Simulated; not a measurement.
# Simulated STM of Pt(111)-(2x2)-Tl surface alloy, part 2 of 2

What would an STM show on Pt(111)-(2x2)-Tl surface alloy at several biases?

Plane-wave DFT, PBE, built-in PAW (the session's first sound run).

So far, work function, upper face (eV): step 2 (relaxing the slab) 4.57; step 3 (band densities for the images) 4.56.

### Step 4. Another functional: hamiltonian.xc = "rpbe"

This step: plane-wave DFT, RPBE, built-in PAW; Tersoff-Hamann images, but for the change named below.

The geometry is kept and the functional is RPBE; other changes against the main runs: but for the change named below files.

File input.yaml:

```yaml
crystal:
  lattice:
    - [5.5437171645, 0.0, 0.0]
    - [2.7718585823, 4.8009998959, 0.0]
    - [0.0, 0.0, 24.2336391657]
  atoms:
    - { symbol: Pt, position: [0.0, 0.0, 0.3507521071] }
    - { symbol: Pt, position: [0.0, 0.5, 0.3507521071] }
    - { symbol: Pt, position: [0.5, 0.0, 0.3507521071] }
    - { symbol: Pt, position: [0.5, 0.5, 0.3507521071] }
    - { symbol: Pt, position: [0.1666666667, 0.1666666667, 0.4441434892] }
    - { symbol: Pt, position: [0.1666666667, 0.6666666667, 0.4441434892] }
    - { symbol: Pt, position: [0.6666666667, 0.1666666667, 0.4441434892] }
    - { symbol: Pt, position: [0.6666666667, 0.6666666667, 0.4441434892] }
    - { symbol: Pt, position: [0.3351479517, 0.3351479517, 0.5402977845] }
    - { symbol: Pt, position: [0.3351479517, 0.8297040966, 0.5402977845] }
    - { symbol: Pt, position: [0.8297040966, 0.3351479517, 0.5402977845] }
    - { symbol: Pt, position: [0.8333333333, 0.8333333333, 0.5392559854] }
    - { symbol: Pt, position: [-0.0005146792, -0.0005146792, 0.6333756527] }
    - { symbol: Pt, position: [-0.0005146792, 0.5010293584, 0.6333756527] }
    - { symbol: Pt, position: [0.5010293584, -0.0005146792, 0.6333756527] }
    - { symbol: Tl, position: [0.5, 0.5, 0.6724387433] }
kpoints:
  mp_grid: { grid: [12, 12, 1] }
hamiltonian:
  xc: rpbe
scf:
  occupations: { method: fermi_dirac, width: 0.05 }
  convergence: { dr2_threshold: 1.0e-09 }
  n_extra_bands: 31
efield:
  axis: 3
  dipole_correction: true
  ramp_position: 0.97
  ramp_width: 0.06
output:
  band_densities: [{ e_range: [-0.4, 0] }, { e_range: [0, 0.4] }]
  write_potential: true
  write_density: true
  volumetric_format: npy
```

Command:

```sh
dft run input.yaml --threads 4 --pin off --max-ram 12288MiB --backend cpu --events-out ev --progress --plain --runs-dir out
```

Run time: 91 s. Hardware: 4 threads of Arm Neoverse V2, shared host; peak memory 3.6 GiB; 6 min of CPU time.

Numbers from this step:

- energy at zero smearing: -199507.8471 eV
- work function, upper face: 4.402 eV
- work function, lower face: 5.520 eV
- dipole along the normal: 0.1645 e·Å
- decay constant at -0.4 V: 1.183 Å⁻¹
- decay constant at +0.4 V: 1.158 Å⁻¹
- step between the vacuum levels: -1.118 eV

Tip height over the top atom over a1 and a2. Constant current at the density 1.151e-05 e/Å^3, sample bias -0.4 V.

Ten even steps from '_' (3.25 Å) to '@' (3.77 Å):
```
::::::::::::::::::::::::::::........::::
::::------------------::::::..........::
::----================----::............
::----==++++++**++++++==----::..........
::--==++++****####****++++==--::........
::--==++**####%%%%%%####**++==--::......
::--==++**##%%%%%%%%%%%%##**++==--::::::
::----++**##%%%%@@@@@@%%%%##**++----::::
::::--==++##%%%%@@@@@@@@%%%%##++==--::::
::::--==++**##%%@@@@@@@@@@%%##**++==--::
::::::--==++**%%%%@@@@@@@@%%%%**++==--::
::..::::--==++##%%%%@@@@@@%%%%##++==--::
........::--==**##%%%%%%%%%%%%##**==--::
....__....::--==++**##%%%%%%##**++==--::
..________..::--==++**########**++==--::
..__________..::--==++++******++++==--::
....________....::--====++++++++====--::
::..__________..::::------======------::
::......____......::::::------------::::
::::::..........::::::::::::::::::::::::
```
Columns: a1 from 0 to 0.95; rows upwards: a2 from 0 to 0.95.

Tip height over the top atom over a1 and a2. Constant current at the density 1.716e-05 e/Å^3, sample bias +0.4 V.

Values in Å, 12 rows by 16 columns, each cell a mean:
```
3.20 3.24 3.28 3.32 3.34 3.34 3.32 3.29 3.24 3.20 3.16 3.13 3.11 3.11 3.13 3.15
3.21 3.29 3.37 3.44 3.49 3.51 3.50 3.46 3.39 3.31 3.23 3.15 3.09 3.07 3.09 3.13
3.21 3.32 3.44 3.54 3.62 3.66 3.66 3.64 3.58 3.49 3.38 3.27 3.16 3.10 3.09 3.12
3.21 3.33 3.46 3.59 3.70 3.76 3.79 3.80 3.75 3.68 3.59 3.46 3.31 3.20 3.14 3.14
3.21 3.30 3.44 3.58 3.71 3.80 3.85 3.87 3.85 3.81 3.73 3.62 3.46 3.33 3.22 3.17
3.20 3.26 3.38 3.52 3.67 3.78 3.85 3.89 3.90 3.88 3.82 3.73 3.59 3.45 3.31 3.22
3.19 3.20 3.28 3.40 3.56 3.69 3.78 3.85 3.89 3.88 3.85 3.78 3.67 3.54 3.40 3.27
3.19 3.16 3.19 3.27 3.42 3.55 3.66 3.75 3.81 3.83 3.82 3.77 3.68 3.57 3.44 3.31
3.19 3.13 3.12 3.16 3.26 3.38 3.50 3.60 3.68 3.72 3.73 3.71 3.64 3.55 3.44 3.32
3.19 3.12 3.09 3.09 3.14 3.21 3.30 3.39 3.48 3.54 3.56 3.57 3.53 3.47 3.39 3.30
3.19 3.15 3.11 3.10 3.11 3.15 3.19 3.24 3.31 3.35 3.38 3.40 3.39 3.35 3.31 3.25
3.19 3.18 3.18 3.18 3.18 3.18 3.19 3.19 3.20 3.22 3.23 3.23 3.23 3.23 3.22 3.20
```
Columns: a1 from 0 to 0.95; rows upwards: a2 from 0 to 0.95.

The work function comes to 4.40 eV, -0.16 eV from the first level.

### Step 5. Another functional: hamiltonian.xc = "r2scan"

This step: plane-wave DFT, r2SCAN, built-in PAW; Tersoff-Hamann images, but for the change named below.

The geometry is kept and the functional is r2SCAN; other changes against the main runs: but for the change named below files and cutoff 420 → 500.

input.yaml: that of step 4 with these lines changed.

```diff
@@ -25,3 +25,3 @@
 hamiltonian:
-  xc: rpbe
+  xc: r2scan
 scf:
```

Run time: 3.6 min. Hardware: 4 threads; peak memory 5.5 GiB; 14 min of CPU time.

Numbers from this step:

```
energy at zero smearing        : -199506.3153 eV
work function, upper face      : 4.624 eV
work function, lower face      : 5.749 eV
dipole along the normal        : 0.1656 e·Å
decay constant at -0.4 V       : 1.236 Å⁻¹
decay constant at +0.4 V       : 1.219 Å⁻¹
step between the vacuum levels : -1.126 eV
```

Tip height over the top atom over a1 and a2. Constant current at the density 7.961e-06 e/Å^3, sample bias -0.4 V.

Ten even steps from '_' (3.25 Å) to '@' (3.76 Å):
```
::::::::::......::::::::::::::::::::::::::::::
::::::::::::::::::::::::::::::::::::::::::::::
::--------------------------::::::......::::::
::----==================------::::........::::
::----==++++++++++++++++====----::::......::::
::--====++**************++++==----::::....::::
::--====++**############****++==----::::::::::
::--====++**##%%%%%%%%%%####**++==----::::::::
::----==++**##%%%%@@@@@@%%%%##**++==----::::::
::----==++**##%%@@@@@@@@@@%%%%##**++==----::::
::::--==++**##%%%%@@@@@@@@@@%%##**++==----::::
::::----==++**##%%@@@@@@@@@@@@%%##**++==--::::
::::::----==++##%%%%@@@@@@@@@@%%##**++==--::::
::..::::--==++**##%%%%@@@@@@@@%%##**++==--::::
........::--==++**##%%%%%%@@%%%%##**++==--::::
....__....::--==++**####%%%%%%%%##**++==--::..
..________..::--==++++**##########**++==--::..
..__________..::--====++************++==--::..
..____________..::----==++++++++++++++==--::::
....__________....::----================--::::
::....__________..::::--------======------::::
::::....______......::::::----------------::::
::::::............::::::::::::::::::::::::::::
```
Columns: a1 from 0 to 0.978; rows upwards: a2 from 0 to 0.978.

Tip height over the top atom over a1 and a2. Constant current at the density 1.081e-05 e/Å^3, sample bias +0.4 V.

Ten even steps from '0' (3.18 Å) to '9' (3.86 Å):
```
11111111111111110000111
11122222222111000000001
11223333333221100000001
11233444444332110000000
12234555655543211000000
12345566776654321100000
12345677787766532110000
12345678888877653211001
11245678899988765321101
11235678999998876432111
11234578899999876543211
11224567899999987653211
11123457889999987654321
11112356788999988754321
11011245678889887764321
10001124567788887654321
10000122455677777654321
10000011234556666554321
10000001123445555543321
10000000112233444433221
11000000011222233322211
11100000111111122221111
11111111111111111111111
```
Columns: a1 from 0 to 0.978; rows upwards: a2 from 0 to 0.978.

The work function comes to 4.62 eV, +0.06 eV from the first level.

### Step 6. A changed input

This step: plane-wave DFT, PBE, built-in PAW; Tersoff-Hamann images.

A run with a changed input: it repeats the earlier run that gave the images with kpoints.mp_grid.grid from [12, 12, 1] to [3, 3, 1]; its output block differs too.

input.yaml: that of step 5 with these lines changed.

```diff
@@ -23,5 +23,5 @@
 kpoints:
-  mp_grid: { grid: [12, 12, 1] }
+  mp_grid: { grid: [3, 3, 1] }
 hamiltonian:
-  xc: r2scan
+  xc: pbe
 scf:
```

Wall time 14 s (4 threads); peak memory 1.6 GiB; 53 s of CPU time.

```tsv
quantity	this run	earlier run	difference
work function, upper face (eV)	4.420	4.562	-0.14
work function, lower face (eV)	5.535	5.685	-0.15
dipole along the normal (e·Å)	0.1640	0.1651	-0.0011
decay constant at -0.4 V (Å⁻¹)	1.387	1.209	0.18
corrugation at -0.4 V, setpoint from 3.5 Å (Å)	0.2854	0.5165	-0.23
decay constant at +0.4 V (Å⁻¹)	1.231	1.185	0.046
corrugation at +0.4 V, setpoint from 3.5 Å (Å)	1.441	0.8329	0.61
```

What moves beyond 0.01 in its unit (for the dipole 0.5 % and 5e-5 e·Å, for corrugations under 0.1 Å a tenth of their size): corrugation at +0.4 V, setpoint from 3.5 Å (+0.608 Å), corrugation at -0.4 V, setpoint from 3.5 Å (-0.231 Å), decay constant at -0.4 V (+0.179 Å⁻¹), work function, lower face (-0.15 eV) and work function, upper face (-0.142 eV), among others.

The change shows in the results, which are not taken further.

### Step 7. The same run with other settings

Another changed input: it repeats the earlier run that gave the images with accuracy to medium and crystal.symmetry to detect: false; its output block differs too.

input.yaml: that of step 6 with these lines changed.

```diff
@@ -22,4 +22,5 @@
     - { symbol: Tl, position: [0.5, 0.5, 0.6724387433] }
+  symmetry: { detect: false }
 kpoints:
-  mp_grid: { grid: [3, 3, 1] }
+  mp_grid: { grid: [12, 12, 1] }
 hamiltonian:
@@ -40 +41,2 @@
   volumetric_format: npy
+accuracy: medium
```

The job ended after 6 min (4 threads; peak memory 8 GiB; 24 min of CPU time).

```tsv
quantity	this run	earlier run	difference
work function, upper face (eV)	4.562	4.562	1.4e-5
work function, lower face (eV)	5.685	5.685	-1.9e-5
dipole along the normal (e·Å)	0.1651	0.1651	-4.8e-6
decay constant at -0.4 V (Å⁻¹)	1.209	1.209	3.8e-7
corrugation at -0.4 V, setpoint from 3.5 Å (Å)	0.5165	0.5165	9.9e-6
decay constant at +0.4 V (Å⁻¹)	1.185	1.185	-3.1e-6
corrugation at +0.4 V, setpoint from 3.5 Å (Å)	0.8329	0.8329	1.2e-5
```

Nothing in the table moves by 0.01 in its unit (for the dipole 0.5 % and 5e-5 e·Å).

The change did no harm here.

### Step 8. What came out

| Item | Value |
| --- | --- |
| work function | 4.56 eV |
| filled states, sample bias -0.05 V, setpoint the mean density at 3.5 Å | corrugation 0.32 Å, highest over Tl |
| filled states, sample bias -0.4 V, setpoint the mean density at 3.5 Å | corrugation 0.52 Å, highest over Tl |
| filled states, sample bias -1.2 V, setpoint the mean density at 3.5 Å | corrugation 0.51 Å, highest over Tl |
| empty states, sample bias +0.05 V, setpoint the mean density at 3.5 Å | corrugation 1.4 Å, highest over Tl |
| empty states, sample bias +0.4 V, setpoint the mean density at 3.5 Å | corrugation 0.83 Å, highest over Tl |
| empty states, sample bias +1.2 V, setpoint the mean density at 3.5 Å | corrugation 0.56 Å, highest over Tl |

**Reading.** The bright spots lie over Tl in the filled states and over Tl in the empty states, with corrugations from 0.32 to 1.4 Å. Between 3 and 5 Å the density falls as exp(−2κz) with κ from 1.11 to 1.25 Å⁻¹, so the current drops by a factor of 9.1 to 12 per ångström. Windows of 0.1 eV or less hold few states of the mesh, so their images are sensitive to sampling. The Tersoff-Hamann model takes an s-wave tip and leaves out forces between tip and sample. The in-plane cell was held at the value typed in, not relaxed. Spin-orbit coupling is left out, which matters for the bands of elements this heavy.

[Logs are printed without paths, hosts, clocks, repeated set-up lines and the standing remarks that a program may print on its own settings, such as how far it seeks lower states.]

[Hosts, paths, dates, database ids (printed as entryN), source tags and the programs' standing remarks are cut or masked in the printed files.]
